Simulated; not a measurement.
## I(V) of Sc(0001) / 5.5 Å vacuum / Zr(0001)

The cell holds 20 atoms: 10 Sc and 10 Zr. Cell: a = 3.309 Å, b = 3.309 Å, c = 65.305 Å, α = 90.0°, β = 90.0°, γ = 120.0°. It derives from Sc and Zr. Regions: left lead, 10 atoms (10 Sc); right lead, 10 atoms (10 Zr). Vacuum lies along c.

```yaml
method: plane-wave DFT, LDA, PAW files; density and current solved under bias between two reservoirs (Landauer), atoms on ideal sites; PAW set soft_1 (and 1 further level or step)
program: unnamed code
settings_of_one_run: cutoff 420 eV, 7×7×1 k-mesh, Fermi-Dirac occupations, smearing width 0.1 eV, left face Sc(0001), right face Zr(0001), gap 5.5 A, plane to plane, PAW set soft 1
cost: 1 run, 33 min in all on 4 threads of Intel Xeon Platinum 8259CL at 2.50GHz (Skylake/Cascade Lake), shared host (the runs of this entry)
notes: The program’s warnings: xc potential rough in thin density. The program’s estimate of what unresolved edges and levels may hide is 1.7 times the current at worst; it passes a fifth at -0.8 V, so those currents, and ratios taken from them, are uncertain by as much.
conductance_at_0_v: 1.8e13 S/m²
current_density_at_minus_1p6_v: -9.05e13 A/m²
current_density_at_minus_0p8_v: -6.99e13 A/m²
current_density_at_0p8_v: 4.38e13 A/m²
current_density_at_1p6_v: 6.11e13 A/m²
voltage_drop_at_1p6_v: 1.49 V
```

The junction passes 6.1e13 A/m² at 1.6 V and has a conductance of 1.8e13 S/m² at 0 V. With 0.023 G0 per surface cell the junction is in the tunnelling regime.

[Logs are printed without paths, hosts, clocks, repeated set-up lines and the standing remarks that a program may print on its own settings, such as how far it seeks lower states.]

[Hosts, paths, dates, database ids (printed as entryN), source tags and the programs' standing remarks are cut or masked in the printed files.]
